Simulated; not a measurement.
# Si(111) with SiH2F on 25 % of the top atoms and H on the rest: bands and core levels, part 2 of 3

What would XPS and angle-resolved spectra of Si(111) with SiH2F on 25 % of the top atoms and H on the rest look like?

DFT, PBE, plane-wave PAW, default files, scalar-relativistic.

So far: The starting structure; Bands by layer.

## (2) Bands by layer (continued)

A(k,E), bottom over k along the path and E. Zero: valence-band maximum.

Values in eV⁻¹, 12 rows by 16 columns, each cell a mean:
```
0.56 0.60 0.85 0.95 0.97 0.96 0.50 0.59 1.25 0.94 0.66 0.43 0.37 0.25 0.62 0.59
0.16 0.29 0.47 0.66 0.90 1.02 1.42 1.34 0.66 0.42 0.31 0.41 0.43 0.57 0.46 0.17
0.42 0.33 0.30 0.31 0.37 0.55 0.56 0.57 0.50 0.39 0.37 0.30 0.23 0.44 0.32 0.42
0.02 0.03 0.02 0.02 0.02 0.03 0.12 0.07 0.06 0.18 0.32 0.42 0.50 0.24 0.11 0.03
0.01 0.01 0.01 0.01 0.02 0.05 0.22 0.13 0.04 0.02 0.02 0.03 0.03 0.02 0.01 0.01
0.01 0.01 0.02 0.08 0.29 0.69 0.91 0.88 0.51 0.25 0.15 0.04 0.03 0.02 0.01 0.01
0.07 0.16 0.19 0.43 0.57 0.51 0.18 0.29 0.55 0.51 0.52 0.56 0.52 0.34 0.16 0.07
0.37 0.37 0.65 0.48 0.45 0.13 0.09 0.09 0.26 0.39 0.27 0.29 0.31 0.47 0.42 0.37
0.84 0.81 0.57 0.47 0.23 0.19 0.18 0.18 0.20 0.36 0.46 0.41 0.47 0.54 0.76 0.84
0.19 0.13 0.12 0.15 0.13 0.13 0.13 0.13 0.13 0.14 0.18 0.18 0.14 0.11 0.13 0.19
0.03 0.14 0.28 0.26 0.24 0.22 0.22 0.22 0.23 0.25 0.29 0.18 0.03 0.03 0.03 0.03
0.30 0.26 0.26 0.22 0.21 0.21 0.21 0.21 0.21 0.21 0.23 0.32 0.34 0.33 0.30 0.30
```
Columns: k along the path (Å⁻¹) from 0 to 2.58; rows upwards: E (eV) from -7.14 to 5.03.

Peaks of A(k,E) at the labelled points: for each region the eleven nearest the zero at most, each over 6 % of that point's highest, less those above the energy where the solved bands run out; weight and spread sum the levels within three half widths or 0.3 eV, so near peaks share levels. Peaks of the spectral function, the first 40 of 131 rows:

| point | weight on | E (eV) | A (1/eV) | weight near the peak | rms spread of levels (eV) |
| --- | --- | --- | --- | --- | --- |
| K | total | -4.36 | 3.78 | 1.042 | 0.085 |
| K | total | -3.94 | 6.59 | 2.278 | 0.108 |
| K | total | -3.6 | 3.964 | 1.112 | 0.108 |
| K | total | -3.3 | 2.378 | 1.235 | 0.145 |
| K | total | -2.92 | 3.231 | 0.736 | 0.032 |
| K | total | -2.28 | 8.047 | 2.112 | 0.029 |
| K | total | 2.44 | 7.667 | 2.957 | 0.095 |
| K | total | 3.44 | 0.934 | 0.311 | 0.124 |
| K | total | 3.72 | 0.76 | 0.387 | 0.166 |
| K | total | 4.48 | 4.978 | 2.141 | 0.1 |
| K | total | 4.82 | 1.22 | 0.724 | 0.218 |
| K | top | -4.36 | 0.311 | 0.085 | 0.09 |
| K | top | -3.98 | 0.366 | 0.091 | 0.071 |
| K | top | -3.6 | 0.881 | 0.38 | 0.143 |
| K | top | -3.32 | 0.717 | 0.322 | 0.136 |
| K | top | -2.92 | 0.801 | 0.195 | 0.053 |
| K | top | -2.2 | 0.359 | 0.133 | 0.1 |
| K | top | 2.44 | 0.756 | 0.323 | 0.102 |
| K | top | 3.44 | 0.295 | 0.117 | 0.123 |
| K | top | 3.7 | 0.264 | 0.149 | 0.167 |
| K | top | 4.36 | 0.866 | 0.47 | 0.128 |
| K | top | 4.46 | 0.879 | 0.425 | 0.107 |
| K | middle | -6.58 | 4.247 | 1.127 | 0.021 |
| K | middle | -4.38 | 2.345 | 0.655 | 0.076 |
| K | middle | -3.98 | 1.785 | 0.522 | 0.074 |
| K | middle | -3.6 | 0.827 | 0.206 | 0.09 |
| K | middle | -3.28 | 0.667 | 0.136 | 0.064 |
| K | middle | -2.92 | 1.403 | 0.323 | 0.018 |
| K | middle | -2.28 | 4.228 | 1.096 | 0.023 |
| K | middle | 2.44 | 3.896 | 1.43 | 0.09 |
| K | middle | 4.48 | 1.5 | 0.619 | 0.096 |
| K | middle | 4.82 | 0.388 | 0.229 | 0.22 |
| K | bottom | -4.36 | 0.575 | 0.166 | 0.098 |
| K | bottom | -3.92 | 2.19 | 0.604 | 0.079 |
| K | bottom | -3.6 | 1.216 | 0.279 | 0.038 |
| K | bottom | -3.28 | 0.649 | 0.144 | 0.076 |
| K | bottom | -2.92 | 0.48 | 0.102 | 0.018 |
| K | bottom | -2.28 | 1.318 | 0.333 | 0.015 |
| K | bottom | 2.44 | 1.184 | 0.475 | 0.099 |
| K | bottom | 3.44 | 0.229 | 0.076 | 0.124 |

The DOS has structure finer than the step of the table below, so its rows give means over 1 eV, whole bins alone (the curve runs from -26.6 to 4.84 eV). Peaks (eV: height): total -6.6: 29.9, -1.7: 25.9, 3.6: 30.6, 4.2: 42.4; Si 3p -2.3: 23.5, -1.7: 23.6, 3.6: 19.0, 4.2: 22.5; Si 3s -9.8: 7.76, -9.5: 8.66, -9.0: 9.35, -6.6: 11.9; H 1s -6.6: 2.11, -6.0: 2.08, -4.0: 3.33, -3.6: 4.23; F 2p -8.7: 1.24, -5.8: 8.03, -5.0: 1.27.

The DOS by E, zero at the valence-band maximum; means over each step; values in states/eV/cell:

| E (eV) | total | Si 3p | Si 3s | H 1s | F 2p | F 2s |
| --- | --- | --- | --- | --- | --- | --- |
| -26 | 0 | 0 | 0 | 0 | 0 | 0 |
| -25 | 1.91 | 0.133 | 0.0789 | 0.00333 | 0.0249 | 1.67 |
| -24 | 0.0879 | 0.00612 | 0.00363 | 1.5e-4 | 0.00114 | 0.0765 |
| -23 | 0 | 0 | 0 | 0 | 0 | 0 |
| -22 | 0 | 0 | 0 | 0 | 0 | 0 |
| -21 | 0 | 0 | 0 | 0 | 0 | 0 |
| -20 | 0 | 0 | 0 | 0 | 0 | 0 |
| -19 | 0 | 0 | 0 | 0 | 0 | 0 |
| -18 | 0 | 0 | 0 | 0 | 0 | 0 |
| -17 | 0 | 0 | 0 | 0 | 0 | 0 |
| -16 | 0 | 0 | 0 | 0 | 0 | 0 |
| -15 | 0 | 0 | 0 | 0 | 0 | 0 |
| -14 | 0 | 0 | 0 | 0 | 0 | 0 |
| -13 | 0 | 0 | 0 | 0 | 0 | 0 |
| -12 | 0.154 | 0.00767 | 0.141 | 0.00355 | 3.5e-5 | 1.4e-5 |
| -11 | 3.94 | 0.732 | 3.06 | 0.118 | 0.00379 | 0.00128 |
| -10 | 7.22 | 1.80 | 5.05 | 0.279 | 0.0383 | 0.00874 |
| -9 | 10.3 | 2.54 | 6.52 | 0.628 | 0.460 | 0.0641 |
| -8 | 5.09 | 1.46 | 2.95 | 0.461 | 0.165 | 0.0154 |
| -7 | 8.76 | 3.78 | 3.95 | 0.708 | 0.209 | 0.00627 |
| -6 | 13.5 | 5.03 | 3.58 | 1.37 | 3.36 | 0.0137 |
| -5 | 4.26 | 1.80 | 1.08 | 0.641 | 0.672 | 4.4e-4 |
| -4 | 13.9 | 9.86 | 1.09 | 2.48 | 0.293 | 4.6e-4 |
| -3 | 17.0 | 13.9 | 0.871 | 1.77 | 0.292 | 5.6e-4 |
| -2 | 19.1 | 17.5 | 0.687 | 0.612 | 0.0752 | 7.0e-4 |
| -1 | 8.87 | 8.21 | 0.124 | 0.364 | 0.0279 | 2.6e-4 |
| 0 | 1.83 | 1.78 | 1.0e-4 | 1.0e-3 | 2.5e-4 | 4.6e-5 |
| 1 | 2.06 | 1.17 | 0.570 | 0.0414 | 0.00109 | 5.1e-4 |
| 2 | 11.4 | 6.25 | 3.06 | 0.382 | 0.0206 | 0.0123 |
| 3 | 19.1 | 11.1 | 3.33 | 0.939 | 0.0425 | 0.0308 |
| 4 | 27.1 | 15.0 | 3.08 | 1.17 | 0.0407 | 0.0248 |

This run's widths, added to any smearing of the DOS itself: Gaussian 0.3 eV, Lorentzian 0.05 eV plus 0.03 an eV of depth. The intensity by binding energy, zero at the valence-band maximum; values in % of the maximum within 13 eV:

```csv
binding energy (eV),21.2 eV,60 eV,1486.7 eV,8047.8 eV,9251.7 eV
0,1.62,1.31,2.69,0.761,0.712
2,24.1,15.4,33.1,13.1,12.6
4,59.3,18.3,31.9,17.6,17.2
6,80.2,73.9,63.0,52.4,52.2
8,18.1,11.0,50.6,50.2,50.2
10,12.9,8.53,67.6,69.0,69.1
12,-,0.725,5.69,5.83,5.83
14,-,0.200,1.04,0.997,0.996
16,-,0.124,0.579,0.515,0.512
18,-,0.107,0.498,0.395,0.390
20,-,0.134,0.662,0.459,0.449
22,-,0.304,1.61,1.00,0.974
24,-,3.45,18.8,11.3,10.9
26,-,1.12,6.09,3.66,3.55
```

Maxima picked by a test of local sharpness, so broad peaks and shoulders can be missing; peaks within 0.45 eV of a curve's cut are left out. Valence peaks, by row, the first 40 of 46 rows:

```csv
photon energy (eV),binding energy (eV),height (% of the maximum within 13 eV),main shell,its share (%)
21.2,8.938,27.82,H 1s,48.14
21.2,7.288,18.38,H 1s,56.91
21.2,5.788,100,F 2p,60.13
21.2,5.038,35.79,H 1s,50.46
21.2,3.588,92.54,H 1s,79.04
21.2,1.688,28.2,H 1s,49.77
21.2,1.138,23.78,H 1s,58.66
60,24.69,11.32,F 2s,92.42
60,8.738,19.72,F 2p,49.61
60,7.288,10.09,F 2p,37.98
60,5.738,100,F 2p,88.73
60,3.538,30.43,F 2p,43.28
60,2.288,18.42,Si 3p,74.83
60,1.688,16.07,Si 3p,82.65
60,1.088,11.87,Si 3p,79.06
1487,24.69,61.84,F 2s,97.72
1487,10.49,58.99,Si 3s,95.96
1487,9.088,100,Si 3s,92.72
1487,7.288,49.29,Si 3s,91.01
1487,6.538,91.56,Si 3s,85.95
1487,5.838,68.95,Si 3s,72.77
1487,4.988,29.46,Si 3s,76.69
1487,3.538,39.88,Si 3s,48.18
1487,2.288,38.44,Si 3p,69.91
1487,1.688,35.72,Si 3p,73.46
1487,1.088,21.93,Si 3p,83
1487,0.438,7.266,Si 3p,92.29
8048,24.69,36.97,F 2s,97.04
8048,10.49,60.7,Si 3s,99.22
8048,9.088,100,Si 3s,97.88
8048,7.288,48.45,Si 3s,98.33
8048,6.538,86.17,Si 3s,97.61
8048,5.888,56.15,Si 3s,95.72
8048,4.988,24.53,Si 3s,96.31
8048,3.538,23.51,Si 3s,87.34
8048,1.688,13.76,Si 3s,71.46
9252,24.69,35.74,F 2s,96.96
9252,10.49,60.76,Si 3s,99.31
9252,9.088,100,Si 3s,98.03
9252,7.288,48.44,Si 3s,98.52
```

The planar mean, electrostatic potential oscillates, so the rows of the table below give means over windows of 1 Å about each position, cut where the curve ends. Its maxima inside the range that stand out by 2 % of the span (Å: eV): 10.4: 2.11, 13.6: 2.15, 16.7: 2.44. Its minima: 8.8: -11.3, 12.0: -11.2, 15.1: -11.4, 18.4: 0.904.

From the valence-band maximum. Table of planar mean, electrostatic potential by z; means over each step:

| z (Å) | planar mean, electrostatic potential (eV) |
| --- | --- |
| 0 | 4.86 |
| 1 | 4.75 |
| 2 | 4.69 |
| 3 | 4.69 |
| 4 | 4.69 |
| 5 | 4.68 |
| 6 | 4.49 |
| 7 | 2.63 |
| 8 | -3.92 |
| 9 | -9.99 |
| 10 | -0.933 |
| 11 | -2.39 |
| 12 | -10.2 |
| 13 | -2.49 |
| 14 | -0.869 |
| 15 | -10.0 |
| 16 | -4.01 |
| 17 | 2.12 |
| 18 | 1.38 |
| 19 | 3.61 |
| 20 | 5.01 |
| 21 | 5.06 |
| 22 | 5.06 |
| 23 | 5.06 |
| 24 | 5.05 |
| 25 | 4.96 |

The intensity has structure finer than the step of the table below, so its rows give means over 1 eV, whole bins alone (the curve runs from -26.6 to 1.44 eV). Peaks (eV: height): F K -5.8: 99.9; F K, E along x -8.7: 22.9, -5.8: 74.7; F K, E along y -5.8: 119, -3.6: 29.4; F K, E along z -5.8: 106; Si K-beta -2.3: 99.9.

Shapes are the site's partial DOS without matrix elements, which overweights lines from ligand s bands. Intensity against emission energy less the core level's binding energy, zero at the valence-band maximum; means over each step; 7 of 9 lines; values in % of the unpolarised maximum:

| emission energy less the core level's binding energy (eV) | F K | F K, E along x | F K, E along y | F K, E along z | Si K-beta | Si K-beta, E along x | Si K-beta, E along y |
| --- | --- | --- | --- | --- | --- | --- | --- |
| -26 | 0.0909 | 0.152 | 0.0687 | 0.0517 | 0.195 | 0.282 | 0.163 |
| -25 | 0.347 | 0.635 | 0.243 | 0.163 | 0.466 | 0.782 | 0.349 |
| -24 | 0.225 | 0.402 | 0.161 | 0.112 | 0.360 | 0.573 | 0.281 |
| -23 | 0.0738 | 0.113 | 0.0598 | 0.0490 | 0.192 | 0.247 | 0.173 |
| -22 | 0.0539 | 0.0715 | 0.0475 | 0.0426 | 0.171 | 0.193 | 0.164 |
| -21 | 0.0520 | 0.0639 | 0.0477 | 0.0444 | 0.179 | 0.190 | 0.176 |
| -20 | 0.0556 | 0.0658 | 0.0519 | 0.0491 | 0.198 | 0.205 | 0.196 |
| -19 | 0.0624 | 0.0726 | 0.0587 | 0.0559 | 0.225 | 0.230 | 0.225 |
| -18 | 0.0723 | 0.0837 | 0.0682 | 0.0649 | 0.262 | 0.266 | 0.263 |
| -17 | 0.0858 | 0.0998 | 0.0808 | 0.0769 | 0.312 | 0.315 | 0.314 |
| -16 | 0.105 | 0.123 | 0.0980 | 0.0929 | 0.382 | 0.385 | 0.385 |
| -15 | 0.131 | 0.157 | 0.122 | 0.115 | 0.483 | 0.488 | 0.490 |
| -14 | 0.171 | 0.209 | 0.158 | 0.147 | 0.646 | 0.655 | 0.658 |
| -13 | 0.236 | 0.299 | 0.213 | 0.197 | 0.958 | 0.977 | 0.980 |
| -12 | 0.361 | 0.482 | 0.315 | 0.287 | 1.91 | 1.96 | 1.97 |
| -11 | 0.728 | 1.06 | 0.581 | 0.537 | 5.64 | 5.92 | 5.92 |
| -10 | 2.56 | 4.31 | 1.85 | 1.51 | 11.7 | 12.5 | 12.5 |
| -9 | 9.59 | 17.8 | 6.89 | 4.07 | 15.5 | 16.9 | 16.8 |
| -8 | 7.46 | 13.3 | 5.87 | 3.19 | 13.8 | 14.9 | 14.9 |
| -7 | 11.2 | 15.6 | 9.71 | 8.30 | 22.6 | 21.4 | 21.3 |
| -6 | 67.8 | 56.1 | 72.4 | 74.9 | 30.4 | 28.3 | 28.9 |
| -5 | 30.5 | 25.0 | 26.5 | 39.9 | 25.1 | 22.5 | 23.1 |
| -4 | 10.7 | 8.38 | 16.5 | 7.31 | 59.5 | 53.7 | 55.5 |
| -3 | 8.65 | 5.64 | 12.7 | 7.61 | 86.7 | 82.6 | 84.3 |
| -2 | 2.90 | 1.09 | 1.57 | 6.05 | 96.4 | 97.6 | 97.7 |
| -1 | 1.28 | 0.478 | 0.617 | 2.76 | 59.0 | 62.0 | 62.1 |
| 0 | 0.375 | 0.285 | 0.354 | 0.487 | 17.2 | 21.6 | 21.6 |

Sums over each group's atoms; left-over states aren't shared out by site. Site centres, by row:

| group | element | shell | occupied states | centre of occupied part (eV) | centre up to the window's top (eV) |
| --- | --- | --- | --- | --- | --- |
| adsorbate | Si | 3s | 1.056 | -9.432 | -6.594 |
| adsorbate | Si | 3p | 2.054 | -5.82 | -1.703 |
| adsorbate | F | 2s | 1.854 | -23.7 | -22.61 |
| adsorbate | F | 2p | 5.619 | -5.892 | -5.693 |
| adsorbate | H | 1s | 5.275 | -4.802 | -2.843 |
| layer 1 | Si | 3s | 4.644 | -8.015 | -5.015 |
| layer 1 | Si | 3p | 10.97 | -3.651 | -1.162 |
| layer 2 | Si | 3s | 4.715 | -7.885 | -4.806 |
| layer 2 | Si | 3p | 11.19 | -3.618 | -1.174 |
| layer 3 | Si | 3s | 4.735 | -7.843 | -4.847 |
| layer 3 | Si | 3p | 11.12 | -3.658 | -1.179 |
| middle | Si | 3s | 4.732 | -7.851 | -4.82 |
| middle | Si | 3p | 11.13 | -3.66 | -1.155 |
| other layers | Si | 3s | 9.304 | -7.986 | -4.927 |
| other layers | Si | 3p | 22.05 | -3.625 | -1.131 |
| other layers | H | 1s | 4.167 | -5.071 | -2.743 |

The spectra weight each projected shell by its atomic cross section (Dirac–Hartree–Slater) and angular factor, for linear light with the analyser at 0° from the polarisation. Broadening, on top of any smearing of the DOS itself: a Gaussian of 0.3 eV and a Lorentzian of 0.05 eV plus 0.03 times the binding energy (full widths), Fermi edge at 300 K. Each atom is damped by exp[−depth/(λ cos θ)], θ = 0° from the normal, λ from the universal curve. Curves are cut 10 eV under the photon energy, above any shell that the free atom's threshold puts out of reach, or at the lower edge of the window: 11.2 eV at 21.2 eV, 26.6 eV at 60 eV, 26.6 eV at 1486.7 eV, 26.6 eV at 8047.8 eV and 26.6 eV at 9251.7 eV. Dipole terms alone, which is rough above 3 keV; no background, satellites or final-state effects.

How the area divides among the shells (%):

| shell | 21.2 eV | 60 eV | 1486.7 eV | 8047.8 eV | 9251.7 eV |
| --- | --- | --- | --- | --- | --- |
| Si 3s | 9.0 | 14.8 | 66.4 | 86.3 | 87.1 |
| Si 3p | 14.5 | 23.9 | 17.1 | 3.1 | 2.6 |
| F 2s | 0.0 | 6.5 | 14.2 | 10.4 | 10.1 |
| F 2p | 22.1 | 49.3 | 2.1 | 0.2 | 0.2 |
| H 1s | 54.4 | 5.5 | 0.1 | 0.0 | 0.0 |

Cross sections used, in Mb an electron:

```csv
shell,21.2 eV,60 eV,1486.7 eV,8047.8 eV,9251.7 eV
Si 3s,0.13,0.15,5.3e-4,7.1e-6,4.8e-6
Si 3p,0.15,0.13,8.8e-5,2.4e-7,1.4e-7
F 2s,-,0.35,0.0014,1.2e-5,8.0e-6
F 2p,2.0,1.1,1.3e-4,2.1e-7,1.2e-7
H 1s,1.9,0.092,3.0e-6,9.6e-9,6.0e-9
```

Regions along c: top from 16.3 to 22.5 Å, middle from 10.5 to 15.0 Å, bottom from 3.0 to 9.0 Å. The top region begins above the slab's first layer, so it holds the added atoms alone, and the space between regions isn't listed.

The largest force component on a free atom is 0.018 eV/Å, so the atoms are at rest for these settings too.

Measured cost: 6 min on 4 threads of Arm Neoverse V1, shared host (SCF, states at listed k-points and DOS, PBE, Si25H9F, 35 atoms, k-mesh 3×3×1, cutoff 420 eV).

(Continued in part 3 of 3.)

[Logs are printed without paths, hosts, clocks, repeated set-up lines and the standing remarks that a program may print on its own settings, such as how far it seeks lower states.]

[Hosts, paths, dates, database ids (printed as entryN), source tags and the programs' standing remarks are cut or masked in the printed files.]

[Maps of the electrostatic potential energy from the program leave out the sawtooth potential of an applied field or a dipole correction, so their vacuum need not be flat; work functions include it.]
